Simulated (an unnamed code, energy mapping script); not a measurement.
# Spin model of MnBr2 monolayer from collinear orders

How strongly do the moments of MnBr2 monolayer couple under PBEsol+U (1.32 eV)? The plan is to run several orders and fit a Heisenberg model.

Main program and level: unnamed code; PBEsol with U = 1.32 eV on Mn d, ortho-atomic projectors; plane waves, U on orthogonalised atomic orbitals unless named otherwise, collinear spin, no spin–orbit coupling.

Most raw output is cut from this account.

### 1. Set-up

The cell holds 3 atoms: 1 Mn and 2 Br. Cell: a = 3.820 Å, b = 3.820 Å, c = 18.095 Å, α = 90.0°, β = 90.0°, γ = 120.0°. It derives from MnBr2. one layer cut from the bulk crystal, unrelaxed, 15 A of vacuum. Vacuum lies along c.

A Hubbard U penalises fractional filling of the shell. It raises the cost of virtual hops to the neighbours, so couplings that rest on such hops usually weaken.

### 2. Which atoms carry moments

One run in the crystal's own cell, under PBEsol with U = 3.2 eV on Mn d, ortho-atomic projectors, shows which elements keep a moment. Transition or f elements with 0.3 μB or more enter the spin model; moments induced on other atoms do not.

Input file input.yaml:

```yaml
crystal:
  lattice:
    - [3.819999975, 0.0, 0.0]
    - [-1.909999988, 3.308217021, 0.0]
    - [0.0, 0.0, 18.095]
  atoms:
    - { symbol: Mn, position: [0.0, 0.0, 0.5], spin: 4.5 }
    - { symbol: Br, position: [0.666666667, 0.333333333, 0.585521] }
    - { symbol: Br, position: [0.333333333, 0.666666667, 0.414479] }
magnetization:
  spin_polarized: true
kpoints:
  mp_grid: { grid: [8, 8, 1] }
hamiltonian:
  xc: pbesol
  hubbard:
    sites: [{ species: Mn, l: d, u_eff: 3.2 }]
    projectors: ortho-atomic
scf:
  occupations: { method: fermi_dirac, width: 0.05 }
output:
  eigenvalues: true
```

Started as:

```bash
> dft run input.yaml --threads 4 --pin off --max-ram 8192MiB --backend cpu --events-out ev --progress --plain --runs-dir out
```

Wall time 3 s (4 threads of Arm Neoverse V1, shared host); peak memory 0.54 GiB.

Spin moment in the sphere by atom:

```csv
atom,spin moment in the sphere (μB)
Mn1,4.53
Br2,0.06
Br3,0.06
```

The run ends ferromagnetic; Mn carries the moments.

### 3. Seed run in the crystal's own cell

A corrected shell can settle in several orbital fillings. One parallel run, with an occupation width a fifth wider than the orders use, therefore is to supply the occupation matrices. All orders start from them.

input.yaml, the sections that differ from step 2:

```yaml
kpoints:
  mp_grid: { grid: [7, 7, 1] }
hamiltonian:
  xc: pbesol
  hubbard:
    sites: [{ species: Mn, l: d, u_eff: 1.32 }]
    projectors: ortho-atomic
scf:
  occupations: { method: fermi_dirac, width: 0.06 }
# crystal, magnetization, output: as in step 2
```

Wall time 2.2 s (4 threads); peak memory 0.51 GiB; 7.4 s of CPU time.

This step gave:

```yaml
final_state: ferromagnetic
electrons_in_the_corrected_shells: 5.348 e
largest_moment: 4.466 μB
```

### 4. Parallel start in cell A (6 atoms)

Each cell gets its own parallel run on the same mesh, so that most of the mesh error cancels in the differences.

Input file input.yaml:

```yaml
crystal:
  lattice:
    - [3.819999975, 0.0, 0.0]
    - [-3.819999976, 6.616434042, 0.0]
    - [0.0, 0.0, 18.095]
  atoms:
    - { symbol: Mn, position: [0.0, 0.0, 0.5], spin: 4.5 }
    - { symbol: Mn, position: [0.0, 0.5, 0.5], spin: 4.5 }
    - { symbol: Br, position: [0.666666667, 0.166666666, 0.585521] }
    - { symbol: Br, position: [0.666666667, 0.666666667, 0.585521] }
    - { symbol: Br, position: [0.333333333, 0.333333334, 0.414479] }
    - { symbol: Br, position: [0.333333333, 0.833333333, 0.414479] }
magnetization:
  spin_polarized: true
kpoints:
  mp_grid: { grid: [8, 4, 1] }
hamiltonian:
  xc: pbesol
  hubbard:
    sites:
      - { species: Mn, l: d, u_eff: 1.32 }
      - { site: 0, l: d, u_eff: 1.32, starting_ns: [{ spin: up, occupation_matrix: mn1_major }, { spin: down, occupation_matrix: mn1_minor }] }
      - { site: 1, l: d, u_eff: 1.32, starting_ns: [{ spin: up, occupation_matrix: mn1_major }, { spin: down, occupation_matrix: mn1_minor }] }
    projectors: ortho-atomic
    occupation_matrices:
      mn1_major:
        matrix:
          - [0.998, 0.0, 0.0, 0.0, 0.0]
          - [0.0, 0.997, 0.0, 0.0, 0.001]
          - [0.0, 0.0, 0.997, 0.001, 0.0]
          - [0.0, 0.0, 0.001, 0.997, 0.0]
          - [0.0, 0.001, 0.0, 0.0, 0.997]
      mn1_minor:
        matrix:
          - [0.028, 0.0, 0.0, 0.0, 0.0]
          - [0.0, 0.1, 0.0, 0.0, -0.051]
          - [0.0, 0.0, 0.1, -0.051, 0.0]
          - [0.0, 0.0, -0.051, 0.067, 0.0]
          - [0.0, -0.051, 0.0, 0.0, 0.067]
scf:
  occupations: { method: fermi_dirac, width: 0.05 }
output:
  eigenvalues: true
  write_density: true
  write_potential: true
  elf: true
  volumetric_format: npy
```

Run time: 16 s. Hardware: 4 threads; peak memory 1.2 GiB.

Spin moment in the sphere by atom:

```csv
atom,spin moment in the sphere (μB)
Mn1,4.47
Mn2,4.47
Br3,0.09
Br4,0.09
Br5,0.09
Br6,0.09
```

The run ends ferromagnetic.

Spin density in the cb plane at fractional x = 0.000, with atoms of Mn within 0.2 Å of it.

Ten even steps from '0' (0.0 e/Å³) to '9' (6.7 e/Å³), each cell a mean:
```
00000000000000000000046200000000000000000000
00000000000000000000000000000000000000000000
00000000000000000000000000000000000000000000
00000000000000000000000000000000000000000000
00000000000000000000000000000000000000000000
00000000000000000000000000000000000000000000
00000000000000000000000000000000000000000000
00000000000000000000022100000000000000000000
00000000000000000000169300000000000000000000
00000000000000000000046200000000000000000000
00000000000000000000001000000000000000000000
00000000000000000000000000000000000000000000
00000000000000000000000000000000000000000000
00000000000000000000000000000000000000000000
00000000000000000000000000000000000000000000
00000000000000000000000000000000000000000000
00000000000000000000012100000000000000000000
00000000000000000000169300000000000000000000
```
Columns run along c (18.1 Å), rows up along b (7.6 Å). Atoms in or near the plane, at fractional coordinates: Mn at (0.50, 0.00), Mn at (0.50, 0.50).

ELF in the cb plane at fractional x = 0.000, with atoms of Mn within 0.2 Å of it. It is the smooth field of the valence electrons, not physical close to the nuclei.

Values, 10 rows by 16 columns, each cell a mean:
```
0.00 0.00 0.00 0.00 0.00 0.02 0.12 0.33 0.42 0.13 0.03 0.00 0.00 0.00 0.00 0.00
0.00 0.00 0.00 0.00 0.01 0.25 0.61 0.31 0.23 0.61 0.33 0.03 0.00 0.00 0.00 0.00
0.00 0.00 0.00 0.00 0.03 0.40 0.77 0.45 0.34 0.77 0.50 0.05 0.00 0.00 0.00 0.00
0.00 0.00 0.00 0.00 0.01 0.17 0.47 0.25 0.21 0.47 0.23 0.02 0.00 0.00 0.00 0.00
0.00 0.00 0.00 0.00 0.00 0.01 0.07 0.40 0.51 0.09 0.02 0.00 0.00 0.00 0.00 0.00
0.00 0.00 0.00 0.00 0.00 0.02 0.12 0.33 0.42 0.13 0.04 0.00 0.00 0.00 0.00 0.00
0.00 0.00 0.00 0.00 0.01 0.24 0.60 0.31 0.23 0.60 0.32 0.03 0.00 0.00 0.00 0.00
0.00 0.00 0.00 0.00 0.03 0.40 0.77 0.45 0.34 0.77 0.50 0.05 0.00 0.00 0.00 0.00
0.00 0.00 0.00 0.00 0.01 0.17 0.47 0.25 0.21 0.48 0.23 0.02 0.00 0.00 0.00 0.00
0.00 0.00 0.00 0.00 0.00 0.01 0.07 0.40 0.51 0.09 0.02 0.00 0.00 0.00 0.00 0.00
```
Columns run along c (18.1 Å), rows up along b (7.6 Å). Atoms in or near the plane, at fractional coordinates: Mn at (0.50, 0.00), Mn at (0.50, 0.50).

### 5. Compensated +− start in cell A (6 atoms)

This order reverses 4 of the 6 neighbours at 3.82 Å, 4 of the 6 neighbours at 6.62 Å and 0 of the 6 neighbours at 7.64 Å, counted for an average magnetic atom.

Changes to input.yaml since step 4:

```diff
@@ -7,3 +7,3 @@
     - { symbol: Mn, position: [0.0, 0.0, 0.5], spin: 4.5 }
-    - { symbol: Mn, position: [0.0, 0.5, 0.5], spin: 4.5 }
+    - { symbol: Mn, position: [0.0, 0.5, 0.5], spin: -4.5 }
     - { symbol: Br, position: [0.666666667, 0.166666666, 0.585521] }
@@ -22,3 +22,3 @@
       - { site: 0, l: d, u_eff: 1.32, starting_ns: [{ spin: up, occupation_matrix: mn1_major }, { spin: down, occupation_matrix: mn1_minor }] }
-      - { site: 1, l: d, u_eff: 1.32, starting_ns: [{ spin: up, occupation_matrix: mn1_major }, { spin: down, occupation_matrix: mn1_minor }] }
+      - { site: 1, l: d, u_eff: 1.32, starting_ns: [{ spin: up, occupation_matrix: mn1_minor }, { spin: down, occupation_matrix: mn1_major }] }
     projectors: ortho-atomic
```

Elapsed: 9.6 s, on 4 threads; peak memory 1.2 GiB.

Spin moment in the sphere by atom:

```csv
atom,spin moment in the sphere (μB)
Mn1,4.45
Mn2,-4.45
Br3,0.03
Br4,-0.03
Br5,-0.03
Br6,0.03
```

The run ends antiferromagnetic, 7.19 meV a magnetic atom below the parallel order of its cell.

Spin density in the cb plane at fractional x = 0.000, with atoms of Mn within 0.2 Å of it.

Values in e/Å³, 10 rows by 16 columns, each cell a mean:
```
 0.0  0.0  0.0  0.0  0.0  0.0  0.0  0.9  1.4  0.0  0.0  0.0  0.0  0.0  0.0  0.0
 0.0  0.0  0.0  0.0  0.0  0.0  0.0  0.0  0.0  0.0  0.0  0.0  0.0  0.0  0.0  0.0
 0.0  0.0  0.0  0.0  0.0  0.0  0.0  0.0  0.0  0.0  0.0  0.0  0.0  0.0  0.0  0.0
 0.0  0.0  0.0  0.0  0.0  0.0  0.0 -0.1 -0.1  0.0  0.0  0.0  0.0  0.0  0.0  0.0
 0.0  0.0  0.0  0.0  0.0  0.0  0.0 -1.4 -2.3  0.0  0.0  0.0  0.0  0.0  0.0  0.0
 0.0  0.0  0.0  0.0  0.0  0.0  0.0 -0.9 -1.4  0.0  0.0  0.0  0.0  0.0  0.0  0.0
 0.0  0.0  0.0  0.0  0.0  0.0  0.0  0.0 -0.1  0.0  0.0  0.0  0.0  0.0  0.0  0.0
 0.0  0.0  0.0  0.0  0.0  0.0  0.0  0.0  0.0  0.0  0.0  0.0  0.0  0.0  0.0  0.0
 0.0  0.0  0.0  0.0  0.0  0.0  0.0  0.1  0.1  0.0  0.0  0.0  0.0  0.0  0.0  0.0
 0.0  0.0  0.0  0.0  0.0  0.0  0.0  1.4  2.3  0.0  0.0  0.0  0.0  0.0  0.0  0.0
```
Columns run along c (18.1 Å), rows up along b (7.6 Å). Atoms in or near the plane, at fractional coordinates: Mn at (0.50, 0.00), Mn at (0.50, 0.50).

ELF in the cb plane at fractional x = 0.000, with atoms of Mn within 0.2 Å of it. It is the smooth field of the valence electrons, not physical close to the nuclei.

Ten even steps from '0' (0.00) to '9' (0.85), each cell a mean:
```
00000000000000000011389621000000000000000000
00000000000000001232134212221000000000000000
00000000000000135675311246764100000000000000
00000000000000257898521378986310000000000000
00000000000001358998621479987410000000000000
00000000000000247887411268875310000000000000
00000000000000013453112124542100000000000000
00000000000000000111256411100000000000000000
00000000000000000001499721000000000000000000
00000000000000000011389621000000000000000000
00000000000000001222134212221000000000000000
00000000000000135675211246764100000000000000
00000000000000257898521378986310000000000000
00000000000001358998621479987410000000000000
00000000000000246887411268875310000000000000
00000000000000013453212124542100000000000000
00000000000000000111256411110000000000000000
00000000000000000001499721000000000000000000
```
Columns run along c (18.1 Å), rows up along b (7.6 Å). Atoms in or near the plane, at fractional coordinates: Mn at (0.50, 0.00), Mn at (0.50, 0.50).

### 6. Order 3: parallel, cell B of 9 atoms

The parallel order again, as the reference for this cell.

Input file input.yaml:

```yaml
crystal:
  lattice:
    - [-1.0e-09, 6.616434042, 0.0]
    - [-5.729999964, 9.924651063, 0.0]
    - [0.0, 0.0, 18.095]
  atoms:
    - { symbol: Mn, position: [0.0, 0.0, 0.5], spin: 4.5 }
    - { symbol: Mn, position: [0.0, 0.333333333, 0.5], spin: 4.5 }
    - { symbol: Mn, position: [0.0, 0.666666667, 0.5], spin: 4.5 }
    - { symbol: Br, position: [0.666666667, 0.666666666, 0.585521] }
    - { symbol: Br, position: [0.666666667, 0.0, 0.585521] }
    - { symbol: Br, position: [0.666666667, 0.333333333, 0.585521] }
    - { symbol: Br, position: [0.333333333, 0.0, 0.414479] }
    - { symbol: Br, position: [0.333333333, 0.333333334, 0.414479] }
    - { symbol: Br, position: [0.333333333, 0.666666667, 0.414479] }
magnetization:
  spin_polarized: true
kpoints:
  mp_grid: { grid: [7, 7, 1] }
hamiltonian:
  xc: pbesol
  hubbard:
    sites:
      - { species: Mn, l: d, u_eff: 1.32 }
      - { site: 0, l: d, u_eff: 1.32, starting_ns: [{ spin: up, occupation_matrix: mn1_major }, { spin: down, occupation_matrix: mn1_minor }] }
      - { site: 1, l: d, u_eff: 1.32, starting_ns: [{ spin: up, occupation_matrix: mn1_major }, { spin: down, occupation_matrix: mn1_minor }] }
      - { site: 2, l: d, u_eff: 1.32, starting_ns: [{ spin: up, occupation_matrix: mn1_major }, { spin: down, occupation_matrix: mn1_minor }] }
    projectors: ortho-atomic
    occupation_matrices:
      mn1_major:
        matrix:
          - [0.998, 0.0, 0.0, 0.0, 0.0]
          - [0.0, 0.997, 0.0, 0.0, 0.001]
          - [0.0, 0.0, 0.997, 0.001, 0.0]
          - [0.0, 0.0, 0.001, 0.997, 0.0]
          - [0.0, 0.001, 0.0, 0.0, 0.997]
      mn1_minor:
        matrix:
          - [0.028, 0.0, 0.0, 0.0, 0.0]
          - [0.0, 0.1, 0.0, 0.0, -0.051]
          - [0.0, 0.0, 0.1, -0.051, 0.0]
          - [0.0, 0.0, -0.051, 0.067, 0.0]
          - [0.0, -0.051, 0.0, 0.0, 0.067]
scf:
  occupations: { method: fermi_dirac, width: 0.05 }
output:
  eigenvalues: true
```

Run time: 17 s. Hardware: 4 threads; peak memory 1.8 GiB; 66 s of CPU time.

The run ends ferromagnetic. For each magnetic atom its energy differs from the parallel run of the first cell by -0.05 meV, an error that one common reference would have brought in.

### 7. Uncompensated ++− start in cell B (9 atoms)

This order reverses 4 of the 6 neighbours at 3.82 Å, 0 of the 6 neighbours at 6.62 Å and 4 of the 6 neighbours at 7.64 Å, counted for an average magnetic atom.

Changes to input.yaml since step 6:

```diff
@@ -8,3 +8,3 @@
     - { symbol: Mn, position: [0.0, 0.333333333, 0.5], spin: 4.5 }
-    - { symbol: Mn, position: [0.0, 0.666666667, 0.5], spin: 4.5 }
+    - { symbol: Mn, position: [0.0, 0.666666667, 0.5], spin: -4.5 }
     - { symbol: Br, position: [0.666666667, 0.666666666, 0.585521] }
@@ -26,3 +26,3 @@
       - { site: 1, l: d, u_eff: 1.32, starting_ns: [{ spin: up, occupation_matrix: mn1_major }, { spin: down, occupation_matrix: mn1_minor }] }
-      - { site: 2, l: d, u_eff: 1.32, starting_ns: [{ spin: up, occupation_matrix: mn1_major }, { spin: down, occupation_matrix: mn1_minor }] }
+      - { site: 2, l: d, u_eff: 1.32, starting_ns: [{ spin: up, occupation_matrix: mn1_minor }, { spin: down, occupation_matrix: mn1_major }] }
     projectors: ortho-atomic
```

Run time: 20 s. Hardware: 4 threads; peak memory 1.8 GiB; 79 s of CPU time.

The run ends ferrimagnetic, 8.37 meV a magnetic atom below the parallel order of its cell.

### 8. Run 5 (parallel; cell C, 9 atoms)

This run holds the same structure in another cell (a 6.616 → 3.820 Å, γ 30.0 → 120.0°).

Input file input.yaml:

```yaml
crystal:
  lattice:
    - [3.819999975, 0.0, 0.0]
    - [-5.729999964, 9.924651063, 0.0]
    - [0.0, 0.0, 18.095]
  atoms:
    - { symbol: Mn, position: [0.0, 0.0, 0.5], spin: 4.5 }
    - { symbol: Mn, position: [0.0, 0.333333333, 0.5], spin: 4.5 }
    - { symbol: Mn, position: [0.0, 0.666666667, 0.5], spin: 4.5 }
    - { symbol: Br, position: [0.666666667, 0.111111111, 0.585521] }
    - { symbol: Br, position: [0.666666667, 0.444444444, 0.585521] }
    - { symbol: Br, position: [0.666666667, 0.777777778, 0.585521] }
    - { symbol: Br, position: [0.333333333, 0.222222222, 0.414479] }
    - { symbol: Br, position: [0.333333333, 0.555555556, 0.414479] }
    - { symbol: Br, position: [0.333333333, 0.888888889, 0.414479] }
magnetization:
  spin_polarized: true
kpoints:
  mp_grid: { grid: [9, 3, 1] }
hamiltonian:
  xc: pbesol
  hubbard:
    sites:
      - { species: Mn, l: d, u_eff: 1.32 }
      - { site: 0, l: d, u_eff: 1.32, starting_ns: [{ spin: up, occupation_matrix: mn1_major }, { spin: down, occupation_matrix: mn1_minor }] }
      - { site: 1, l: d, u_eff: 1.32, starting_ns: [{ spin: up, occupation_matrix: mn1_major }, { spin: down, occupation_matrix: mn1_minor }] }
      - { site: 2, l: d, u_eff: 1.32, starting_ns: [{ spin: up, occupation_matrix: mn1_major }, { spin: down, occupation_matrix: mn1_minor }] }
    projectors: ortho-atomic
    occupation_matrices:
      mn1_major:
        matrix:
          - [0.998, 0.0, 0.0, 0.0, 0.0]
          - [0.0, 0.997, 0.0, 0.0, 0.001]
          - [0.0, 0.0, 0.997, 0.001, 0.0]
          - [0.0, 0.0, 0.001, 0.997, 0.0]
          - [0.0, 0.001, 0.0, 0.0, 0.997]
      mn1_minor:
        matrix:
          - [0.028, 0.0, 0.0, 0.0, 0.0]
          - [0.0, 0.1, 0.0, 0.0, -0.051]
          - [0.0, 0.0, 0.1, -0.051, 0.0]
          - [0.0, 0.0, -0.051, 0.067, 0.0]
          - [0.0, -0.051, 0.0, 0.0, 0.067]
scf:
  occupations: { method: fermi_dirac, width: 0.05 }
output:
  eigenvalues: true
```

It took 27 s on 4 threads; peak memory 1.8 GiB; 1.7 min of CPU time.

The run ends ferromagnetic. For each magnetic atom its energy differs from the parallel run of the first cell by -0.03 meV, an error that one common reference would have brought in.

### 9. Uncompensated ++− start in cell C (9 atoms)

This order reverses 2.67 of the 6 neighbours at 3.82 Å, 4 of the 6 neighbours at 6.62 Å and 2.67 of the 6 neighbours at 7.64 Å, counted for an average magnetic atom.

Changes to input.yaml since step 8:

```diff
@@ -8,3 +8,3 @@
     - { symbol: Mn, position: [0.0, 0.333333333, 0.5], spin: 4.5 }
-    - { symbol: Mn, position: [0.0, 0.666666667, 0.5], spin: 4.5 }
+    - { symbol: Mn, position: [0.0, 0.666666667, 0.5], spin: -4.5 }
     - { symbol: Br, position: [0.666666667, 0.111111111, 0.585521] }
@@ -26,3 +26,3 @@
       - { site: 1, l: d, u_eff: 1.32, starting_ns: [{ spin: up, occupation_matrix: mn1_major }, { spin: down, occupation_matrix: mn1_minor }] }
-      - { site: 2, l: d, u_eff: 1.32, starting_ns: [{ spin: up, occupation_matrix: mn1_major }, { spin: down, occupation_matrix: mn1_minor }] }
+      - { site: 2, l: d, u_eff: 1.32, starting_ns: [{ spin: up, occupation_matrix: mn1_minor }, { spin: down, occupation_matrix: mn1_major }] }
     projectors: ortho-atomic
```

Elapsed: 29 s, on 4 threads; peak memory 1.8 GiB.

The run ends ferrimagnetic, 6.22 meV a magnetic atom below the parallel order of its cell.

[end of part 1 of 2]

[Logs and program files are shortened in this print: banners, set-up blocks, solver, clock and traceback lines can be left out without a mark of their own.]

[Logs are printed without paths, hosts, clocks, repeated set-up lines and the standing remarks that a program may print on its own settings, such as how far it seeks lower states.]

[Hosts, paths, dates, database ids (printed as entryN), source tags and the programs' standing remarks are cut or masked in the printed files.]

[Where a cell is said to come from a database of computed structures, the database is the Materials Project.]
